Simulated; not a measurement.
# blue phosphorene bilayer, AB: gap against displacement field D/eps0, fitted and tested on a withheld row

System: blue phosphorene bilayer, AB, 4 P in the cell. Cell as run: a = 3.257, b = 3.257, c = 41.525 Å, angles 90.0, 90.0, 120.0°, 4 atoms. From the study “The blue phosphorene bilayer (AB) between two gates”.

Method: plane-wave DFT, PBE-D3(BJ), built-in PAW; response to a displacement field between two gates. The program's warnings: xc potential rough in thin density.

The smaller of the gaps on the path and on the k-mesh, counted as 0 under 0.03 eV.

Results; the value marked ? is withheld:

| displacement field D/eps0 (V/nm) | gap (eV) |
| --- | --- |
| -1.8095 | 1.1404 |
| 0 | 1.1544 |
| 0.90476 | ? |
| 1.8095 | 1.1404 |
| 2.7143 | 1.1236 |
| 3.619 | 1.1011 |

Q: Choose a law, fit it, and give the withheld gap (displacement field D/eps0 = 0.90476 V/nm).

**Law.** A field shifts band edges to first order where they sit on different layers and to second order through mixing, so the gap is fitted as a parabola in the field. In symbols, E_g = c0 + c1 D + c2 D², with gap in eV.

**Fit.** Least squares on 5 rows gives c0 = 1.15391, c1 = 1.3721e-5 and c2 = -0.0040616.

| displacement field D/eps0 (V/nm) | computed | fit | computed − fit |
| --- | --- | --- | --- |
| -1.8095 | 1.1404 | 1.14059 | -0.00019 |
| 0 | 1.1544 | 1.15391 | 0.00049 |
| 1.8095 | 1.1404 | 1.14064 | -0.00024 |
| 2.7143 | 1.1236 | 1.12402 | -0.00042 |
| 3.619 | 1.1011 | 1.10076 | 0.00034 |

The linear term is 1.4e-5 eV per V/nm and the quadratic one -0.00406 eV per (V/nm)².

**Prediction.** At displacement field D/eps0 = 0.90476 V/nm the law predicts 1.15060 eV. The computed value is 1.1508 eV, 0.00020 above the prediction (under 0.1 % of it). The row lies between fitted rows, so this is an interpolation. The miss is smaller than the rms residual of the fit, 0.00035.

Wall times in the study that this comes from, which may hold more runs than are used here (PBE-D3(BJ), P, 4 atoms, k-mesh 54×54×1, cutoff 420 eV), all on 4 threads of Arm Neoverse V1, shared host:

| run | runs | wall time |
| --- | --- | --- |
| SCF, bands and DOS | 3 | 55 to 69 s each |
| SCF and bands | 3 | 60 to 66 s each |

[Hosts, paths, dates, database ids (printed as entryN), source tags and the programs' standing remarks are cut or masked in the printed files.]

[Maps of the electrostatic potential energy from the program leave out the sawtooth potential of an applied field or a dipole correction, so their vacuum need not be flat; planar profiles and work functions include it.]
